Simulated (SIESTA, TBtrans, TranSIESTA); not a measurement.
# 2 layers of MgO(001) between V(100) leads: electron transport, part 5 of 6

How does 2 layers of MgO(001) between V(100) leads carry current as the voltage rises? The current runs along the third cell vector; the first and last atoms are layers of the leads.

SIESTA 5.4.2, TranSIESTA 5.4.2 and TBtrans 5.4.2; PBEsol, numerical atomic orbitals (SZP), PseudoDojo norm-conserving files converted to PSML; Green functions with half-infinite leads (the session's first sound run).

So far, transmission at the Fermi level: step 4 (T(E) at 0 V, case first run) 0.0563; step 6 (bias -0.3 V) 0.0475. Also open channels of the lead: step 4 2.56.

### Step 7. Self-consistent junction under bias, bias -0.6 V

This step: PBEsol, numerical atomic orbitals (SZP), PseudoDojo norm-conserving files converted to PSML; open system by non-equilibrium Green functions (TranSIESTA 5.4.2).

The bias moves on to -0.6 V from the last converged density.

DEV.fdf reads:

```
SystemLabel DEV
NumberOfAtoms 20
NumberOfSpecies 3
%block ChemicalSpeciesLabel
  1 23 V
  2 8 O
  3 12 Mg
%endblock ChemicalSpeciesLabel
LatticeConstant 1.0 Ang
%block LatticeVectors
  2.990000 0.000000 0.000000
  0.000000 2.990000 0.000000
  0.000000 0.000000 28.845000
%endblock LatticeVectors
AtomicCoordinatesFormat Ang
%block AtomicCoordinatesAndAtomicSpecies
  0.000000 0.000000 0.747500 1
  1.495000 1.495000 2.242500 1
  0.000000 0.000000 3.737500 1
  1.495000 1.495000 5.232500 1
  0.000000 0.000000 6.727500 1
  1.495000 1.495000 8.222500 1
  0.000000 0.000000 9.717500 1
  1.495000 1.495000 11.212500 1
  1.495000 1.495000 13.362500 2
  0.000000 0.000000 13.362500 3
  0.000000 0.000000 15.482500 2
  1.495000 1.495000 15.482500 3
  0.000000 0.000000 17.632500 1
  1.495000 1.495000 19.127500 1
  0.000000 0.000000 20.622500 1
  1.495000 1.495000 22.117500 1
  0.000000 0.000000 23.612500 1
  1.495000 1.495000 25.107500 1
  0.000000 0.000000 26.602500 1
  1.495000 1.495000 28.097500 1
%endblock AtomicCoordinatesAndAtomicSpecies
XC.Functional GGA
XC.Authors PBEsol
PAO.BasisSize SZP
PAO.EnergyShift 0.01 Ry
PAO.SplitNorm 0.15
Mesh.Cutoff 300 Ry
ElectronicTemperature 300 K
Spin non-polarized
MaxSCFIterations 120
SCF.MustConverge true
SCF.DM.Tolerance 0.002
SCF.H.Tolerance 0.03 eV
TS.SCF.DM.Tolerance 0.0001
TS.SCF.H.Tolerance 3.675e-04 Ry
SCF.Mixer.Method Pulay
SCF.Mixer.Weight 0.05
SCF.Mixer.History 4
WriteMullikenPop 1
%block kgrid.MonkhorstPack
  10 0 0 0.0
  0 10 0 0.0
  0 0 2 0.0
%endblock kgrid.MonkhorstPack
%block TS.Elecs
  Left
  Right
%endblock TS.Elecs
%block TS.Elec.Left
  HS ELEC.TSHS
  DM-init bulk
  chemical-potential Left
  semi-inf-direction -A3
  electrode-position 1
  bulk true
  Eta 0.0001 eV
  Out-of-core true
  tbt.Out-of-core false
%endblock TS.Elec.Left
%block TS.Elec.Right
  HS ELEC.TSHS
  DM-init bulk
  chemical-potential Right
  semi-inf-direction +A3
  electrode-position end -1
  bulk true
  Eta 0.0001 eV
  Out-of-core true
  tbt.Out-of-core false
%endblock TS.Elec.Right
%block TS.ChemPots
  Left
  Right
%endblock TS.ChemPots
%block TS.ChemPot.Left
  mu V/2
  contour.eq
    begin
      C-Left
      T-Left
    end
%endblock TS.ChemPot.Left
%block TS.Contour.C-Left
  part circle
  from -100.0 eV + V/2 to -10 kT + V/2
  points 40
  method g-legendre
%endblock TS.Contour.C-Left
%block TS.Contour.T-Left
  part tail
  from prev to inf
  points 10
  method g-fermi
%endblock TS.Contour.T-Left
%block TS.ChemPot.Right
  mu -V/2
  contour.eq
    begin
      C-Right
      T-Right
    end
%endblock TS.ChemPot.Right
%block TS.Contour.C-Right
  part circle
  from -100.0 eV - V/2 to -10 kT - V/2
  points 40
  method g-legendre
%endblock TS.Contour.C-Right
%block TS.Contour.T-Right
  part tail
  from prev to inf
  points 10
  method g-fermi
%endblock TS.Contour.T-Right
TS.Elecs.Neglect.Principal true
TS.Contours.Eq.Pole 2.5 eV
%block TS.Contours.nEq
  neq
%endblock TS.Contours.nEq
%block TS.Contour.nEq.neq
  part line
  from -|V|/2 - 5 kT to |V|/2 + 5 kT
  delta 0.02 eV
  method mid-rule
%endblock TS.Contour.nEq.neq
Diag.ParallelOverK true
SaveElectrostaticPotential true
DM.UseSaveDM true
SolutionMethod transiesta
TS.Voltage -0.6 eV
TS.SCF.dQ.Converge false
TS.Contours.nEq.Eta 0.005 eV
```

Run with:

```sh
OMP_NUM_THREADS=1 mpirun -n 4 siesta DEV.fdf > main.scf-0.6.out
```

The log of the run:

```text
[...]
initatomlists: Number of atoms, orbitals, and projectors:     20   242   330
siesta: k-grid: Number of k-points = 116
ts: Voltage                                         =   -0.6000 Volts
Attempting to read DM, EDM from TSDE file... Succeeded...
InitMesh: MESH = 32 x 32 x 320 = 327680
[...]
iscf     Eharris(eV)        E_KS(eV)     FreeEng(eV)     dDmax    Ef(eV) dHmax(eV)
[...]
ts-scf:   70   -46343.413375   -46343.424185   -46343.424185  0.000076 -6.646342  0.029582
ts-q:    83.299    77.341     0.681    77.341     0.678 -0.162E-02
[...]
ts-scf:   72   -46343.436343   -46343.443011   -46343.443011  0.000129 -6.646342  0.006803
ts-q:    83.298    77.341     0.681    77.341     0.678 -0.187E-02
ts-scf:   73   -46343.437759   -46343.440372   -46343.440372  0.000035 -6.646342  0.003901
[...]
SCF Convergence by DM+H criterion
max |DM_out - DM_in|         :     0.0000353345
max |H_out - H_in|      (eV) :     0.0039009314
     Q(TS) - Q(dev)          :    -0.0018700123
SCF cycle converged after 73 iterations
Total charge                  [Q]  :    239.99813
Excess charge                [dQ]  : -1.87001E-03
siesta:         Total =  -36205.851214
siesta:         Fermi =      -6.646342
Job completed
```

Run time: 16 min. Hardware: 4 MPI ranks of Arm Neoverse V1, shared host; peak memory 0.86 GiB.

Electrostatic, planar mean. The potential energy less that at 0 V, bias -0.6 V by z:

z (Å), potential energy less that at 0 V, bias -0.6 V (eV) and a bar from the least value:
```
        0     -0.300 
        1     -0.299 
        2     -0.297 #
        3     -0.296 #
        4     -0.294 #
        5     -0.292 #
        6     -0.290 #
        7     -0.290 #
        8     -0.308 
        9     -0.286 #
       10     -0.300 
       11     -0.179 ######
       12     -0.062 ############
       13     -0.049 #############
       14      0.011 ################
       15      0.113 #####################
       16      0.177 ########################
       17      0.251 ###########################
       18      0.273 #############################
       19      0.278 #############################
       20      0.294 ##############################
       21      0.303 ##############################
       22      0.299 ##############################
       23      0.299 ##############################
       24      0.299 ##############################
       25      0.299 ##############################
       26      0.299 ##############################
       27      0.300 ##############################
       28      0.301 ##############################
```

The open region is not held to a fixed charge; it ends 0.0019 electron under neutrality, which is small. Between means over 1.5 Å inside either lead (below z = 11.2 and above 17.6 Å) the potential energy changes by 88.4 % of the bias.

### Step 8. Transmission and current under bias, bias -0.6 V

This step: PBEsol, numerical atomic orbitals (SZP), PseudoDojo norm-conserving files converted to PSML; open system by non-equilibrium Green functions (TBtrans 5.4.2).

TBT.fdf reads:

```
TS.Voltage -0.6 eV
%block TBT.k
  18 0 0 0.0
  0 18 0 0.0
  0 0 1 0.0
%endblock TBT.k
%block TBT.Contour.line
  from -1.02 eV to 1.02 eV
  delta 0.04 eV
  method mid-rule
%endblock TBT.Contour.line
TBT.T.Bulk true
TBT.DOS.Gf true
TBT.T.Eig 0
TBT.Elecs.Eta 0.0001 eV
%include DEV.fdf
```

Run with:

```sh
OMP_NUM_THREADS=1 mpirun -n 4 tbtrans TBT.fdf > main.tbt-0.6.out
```

The log of the run:

```text
[set-up: chosen lines alone; mixer, timer, moment and ruler lines and repeats of a warning are left out throughout]
                           *  WELCOME TO TBtrans  *
reinit: Reading from file TBT.fdf
reinit: System Label: DEV
tbt: Number of transport k-points = 164
tbt: Electronic temperature (reference)             =  300.0000 K
tbt: Voltage                                        =   -0.6000 Volts
tbt:           >> Electrodes <<
tbt: >> Left
tbt:   Chemical shift                               =   -0.300000 eV
[...]
tbt:   Chemical shift                               =    0.300000 eV
tbt:   Electronic temperature                       =  300.000000 K
tbt:   Electrode self-energy imaginary Eta          =  0.1000E-03 eV
ts:              >> TBtrans contour <<
 Left principal cell is perfect!
 Right principal cell is perfect!
Region (8): [A]-device
  [ 7 -- 14 ]
  [ 1 -- 6 ]
  [ 15 -- 20 ]
  [ 10 -- 14 ]
Region (2): [TRI] device region
tbt: [memory] sum of electrode and sparse: 6.058 MB
tbt: Estimated file size of DEV.TBT.nc: 7.826 MB
[...]
Currents (ensure entire Fermi function window):
Left -> Right, V [V] / I [A]: -.600000     V / -.821808E-06 A
Left -> Right, V [V] / P [W]: -.600000     V / -.230023E-06 W
```

Wall time 1.8 min (4 MPI ranks); peak memory 0.18 GiB.

One spin; bias -0.6 V. The transmission by energy, zero at the mean Fermi level:

```csv
energy (eV),transmission
-1.000,0.00751
-0.920,0.0103
-0.880,0.00906
-0.800,0.0111
-0.720,0.0208
-0.640,0.0296
-0.600,0.0370
-0.560,0.0390
-0.520,0.0358
-0.440,0.0359
-0.360,0.0309
-0.320,0.0292
-0.240,0.0226
-0.200,0.0331
-0.160,0.0258
-0.120,0.0427
-0.040,0.0458
0.000,0.0700
0.040,0.0679
0.120,0.0461
0.160,0.0259
0.240,0.00845
0.320,0.00681
0.360,0.00565
0.440,0.00660
0.520,0.00991
0.600,0.0148
0.640,0.0152
0.720,0.00302
0.800,0.0168
0.880,0.0283
0.920,0.0161
1.000,0.0217
```

The current is -1.64 μA for both spins, so I/V is 0.0354 G0. TBtrans prints one spin, half of that.

### Step 9. The open system under bias, bias -0.9 V

This step: PBEsol, numerical atomic orbitals (SZP), PseudoDojo norm-conserving files converted to PSML; open system by non-equilibrium Green functions (TranSIESTA 5.4.2).

The bias moves on to -0.9 V from the last converged density.

Changes to DEV.fdf since step 7:

```diff
@@ -145,3 +145,3 @@
 SolutionMethod transiesta
-TS.Voltage -0.6 eV
+TS.Voltage -0.9 eV
 TS.SCF.dQ.Converge false
```

Run with:

```sh
OMP_NUM_THREADS=1 mpirun -n 4 siesta DEV.fdf > main.scf-0.9.out
```

The log of the run:

```text
[...]
initatomlists: Number of atoms, orbitals, and projectors:     20   242   330
siesta: k-grid: Number of k-points = 116
ts: Voltage                                         =   -0.9000 Volts
Attempting to read DM, EDM from TSDE file... Succeeded...
InitMesh: MESH = 32 x 32 x 320 = 327680
[...]
iscf     Eharris(eV)        E_KS(eV)     FreeEng(eV)     dDmax    Ef(eV) dHmax(eV)
[...]
ts-scf:   91   -46342.959181   -46342.957759   -46342.957759  0.000771 -6.646342  0.011994
ts-q:    83.297    77.341     0.678    77.341     0.682 -0.203E-02
[...]
ts-scf:   93   -46342.953013   -46342.954223   -46342.954223  0.000255 -6.646342  0.002316
ts-q:    83.297    77.341     0.678    77.341     0.682 -0.212E-02
ts-scf:   94   -46342.953770   -46342.953996   -46342.953996  0.000046 -6.646342  0.004767
[...]
SCF Convergence by DM+H criterion
max |DM_out - DM_in|         :     0.0000459754
max |H_out - H_in|      (eV) :     0.0047665603
     Q(TS) - Q(dev)          :    -0.0021204207
SCF cycle converged after 94 iterations
Total charge                  [Q]  :    239.99788
Excess charge                [dQ]  : -2.12042E-03
siesta:         Total =  -36205.364839
siesta:         Fermi =      -6.646342
Job completed
```

Elapsed: 23 min, on 4 MPI ranks; peak memory 0.86 GiB.

Electrostatic, planar mean. Table of potential energy less that at 0 V, bias -0.9 V by z:

```csv
z (Å),"potential energy less that at 0 V, bias -0.9 V (eV)"
0,-0.450
1,-0.449
2,-0.449
3,-0.448
4,-0.447
5,-0.446
6,-0.445
7,-0.448
8,-0.466
9,-0.434
10,-0.487
11,-0.278
12,-0.0194
13,-0.0301
14,0.0488
15,0.203
16,0.295
17,0.400
18,0.423
19,0.442
20,0.443
21,0.450
22,0.449
23,0.449
24,0.450
25,0.450
26,0.451
27,0.452
28,0.452
```

The open region is not held to a fixed charge; it ends 0.0021 electron under neutrality, which is small. Between means over 1.5 Å inside either lead (below z = 11.2 and above 17.6 Å) the potential energy changes by 94.2 % of the bias.

### Step 10. Side by side

Results by setting:

```csv
bias (V),excess charge of the open region (e)
-0.9,-0.00212
-0.6,-0.00187
-0.3,-0.00222
```

The runs together. Table of potential energy less that at 0 V by z:

```csv
z (Å),-0.9 (eV),-0.6 (eV),-0.3 (eV)
0,-0.450,-0.300,-0.150
1,-0.449,-0.299,-0.150
2,-0.449,-0.297,-0.150
3,-0.448,-0.296,-0.149
4,-0.447,-0.294,-0.149
5,-0.446,-0.292,-0.149
6,-0.445,-0.290,-0.149
7,-0.448,-0.290,-0.150
8,-0.466,-0.308,-0.154
9,-0.434,-0.286,-0.145
10,-0.487,-0.300,-0.155
11,-0.278,-0.179,-0.139
12,-0.0194,-0.0617,-0.117
13,-0.0301,-0.0485,-0.0799
14,0.0488,0.0114,-0.0298
15,0.203,0.113,0.0393
16,0.295,0.177,0.0831
17,0.400,0.251,0.134
18,0.423,0.273,0.141
19,0.442,0.278,0.142
20,0.443,0.294,0.147
21,0.450,0.303,0.149
22,0.449,0.299,0.148
23,0.449,0.299,0.149
24,0.450,0.299,0.149
25,0.450,0.299,0.150
26,0.451,0.299,0.150
27,0.452,0.300,0.150
28,0.452,0.301,0.151
```

### Step 11. Transmission and current under bias, bias -0.9 V

This step: PBEsol, numerical atomic orbitals (SZP), PseudoDojo norm-conserving files converted to PSML; open system by non-equilibrium Green functions (TBtrans 5.4.2).

Changes to TBT.fdf since step 8:

```diff
@@ -1,2 +1,2 @@
-TS.Voltage -0.6 eV
+TS.Voltage -0.9 eV
 %block TBT.k
```

Run with:

```sh
OMP_NUM_THREADS=1 mpirun -n 4 tbtrans TBT.fdf > main.tbt-0.9.out
```

The log of the run:

```text
[set-up: chosen lines alone; mixer, timer, moment and ruler lines and repeats of a warning are left out throughout]
                           *  WELCOME TO TBtrans  *
reinit: Reading from file TBT.fdf
reinit: System Label: DEV
tbt: Number of transport k-points = 164
tbt: Electronic temperature (reference)             =  300.0000 K
tbt: Voltage                                        =   -0.9000 Volts
tbt:           >> Electrodes <<
tbt: >> Left
tbt:   Chemical shift                               =   -0.450000 eV
[...]
tbt:   Chemical shift                               =    0.450000 eV
tbt:   Electronic temperature                       =  300.000000 K
tbt:   Electrode self-energy imaginary Eta          =  0.1000E-03 eV
ts:              >> TBtrans contour <<
 Left principal cell is perfect!
 Right principal cell is perfect!
Region (8): [A]-device
  [ 7 -- 14 ]
  [ 1 -- 6 ]
  [ 15 -- 20 ]
  [ 10 -- 14 ]
Region (2): [TRI] device region
tbt: [memory] sum of electrode and sparse: 6.058 MB
tbt: Estimated file size of DEV.TBT.nc: 7.826 MB
[...]
Currents (ensure entire Fermi function window):
Left -> Right, V [V] / I [A]: -.900000     V / -.712030E-06 A
Left -> Right, V [V] / P [W]: -.900000     V / -.232873E-06 W
```

The job ended after 2 min (4 MPI ranks; peak memory 0.19 GiB).

One spin; bias -0.9 V. The transmission by energy, zero at the mean Fermi level:

energy (eV), transmission and a bar:
```
   -1.000     0.0034 
   -0.920     0.0087 ####
   -0.880     0.0241 ################
   -0.800     0.0194 ############
   -0.720     0.0244 ################
   -0.600     0.0293 ####################
   -0.520     0.0358 #########################
   -0.440     0.0279 ###################
   -0.320     0.0279 ###################
   -0.240     0.0242 ################
   -0.160     0.0422 ##############################
   -0.040     0.0420 ##############################
    0.000     0.0387 ###########################
    0.040     0.0240 ################
    0.160     0.0103 #####
    0.240     0.0079 ####
    0.320     0.0036 
    0.440     0.0035 
    0.520     0.0042 #
    0.600     0.0081 ####
    0.720     0.0121 #######
    0.800     0.0135 ########
    0.920     0.0100 #####
    1.000     0.0316 ######################
```

The current is -1.42 μA for both spins, so I/V is 0.0204 G0. TBtrans prints one spin, half of that.

### Step 12. Side by side

Results by setting:

```csv
bias (V),"current (A, both spins)"
-0.9,-1.42e-6
-0.6,-1.64e-6
-0.3,-1.13e-6
```

The runs together. Table of transmission by energy, zero at the mean Fermi level:

```csv
energy (eV),-0.9,-0.6,-0.3
-1.000,0.00342,0.00751,0.0102
-0.960,0.00419,0.00907,0.0107
-0.880,0.0241,0.00906,0.0145
-0.840,0.0119,0.0103,0.0155
-0.800,0.0194,0.0111,0.0173
-0.720,0.0244,0.0208,0.0185
-0.680,0.0253,0.0284,0.0190
-0.640,0.0292,0.0296,0.0360
-0.560,0.0292,0.0390,0.0342
-0.520,0.0358,0.0358,0.0348
-0.440,0.0279,0.0359,0.0358
-0.400,0.0262,0.0327,0.0314
-0.360,0.0244,0.0309,0.0377
-0.320,0.0279,0.0292,0.0330
-0.280,0.0258,0.0244,0.0405
-0.240,0.0242,0.0226,0.0491
-0.200,0.0264,0.0331,0.0487
-0.160,0.0422,0.0258,0.0518
-0.120,0.0277,0.0427,0.0525
-0.080,0.0375,0.0388,0.0428
-0.040,0.0420,0.0458,0.0429
0.000,0.0387,0.0700,0.0475
0.040,0.0240,0.0679,0.0495
0.080,0.0102,0.0548,0.0582
0.120,0.0164,0.0461,0.0503
0.200,0.00726,0.0152,0.0364
0.240,0.00794,0.00845,0.0219
0.280,0.00435,0.00728,0.0162
0.360,0.00341,0.00565,0.00941
0.400,0.00412,0.00639,0.00980
0.440,0.00354,0.00660,0.00984
0.520,0.00421,0.00991,0.0129
0.560,0.00879,0.0104,0.0142
0.640,0.00717,0.0152,0.0102
0.680,0.0191,0.0125,0.0108
0.720,0.0121,0.00302,0.0124
0.800,0.0135,0.0168,0.0201
0.840,0.0107,0.0252,0.0266
0.880,0.00206,0.0283,0.0263
0.960,0.0233,0.0208,0.0159
1.000,0.0316,0.0217,0.0137
```

### Step 13. The I-V curve

This step: PBEsol, numerical atomic orbitals (SZP), PseudoDojo norm-conserving files converted to PSML; open system by non-equilibrium Green functions (SIESTA post-processed).

The currents of all voltages are gathered, beside the estimate that a fixed zero-bias T(E) would give.

Current through one cell, both spins against bias:

```csv
bias (V),self-consistent (μA),from the zero-bias transmission (μA)
0.000,0,0
-0.300,-1.13,-1.51
-0.600,-1.64,-3.19
-0.900,-1.42,-4.35
```

(Part 5 of 6 ends here.)

[Logs are printed without paths, hosts, clocks, repeated set-up lines and the standing remarks that a program may print on its own settings, such as how far it seeks lower states.]

[Hosts, paths, dates, database ids (printed as entryN), source tags and the programs' standing remarks are cut or masked in the printed files.]

[The hand estimate by Mott's formula is printed only where it lies within 25 % of the full integral.]
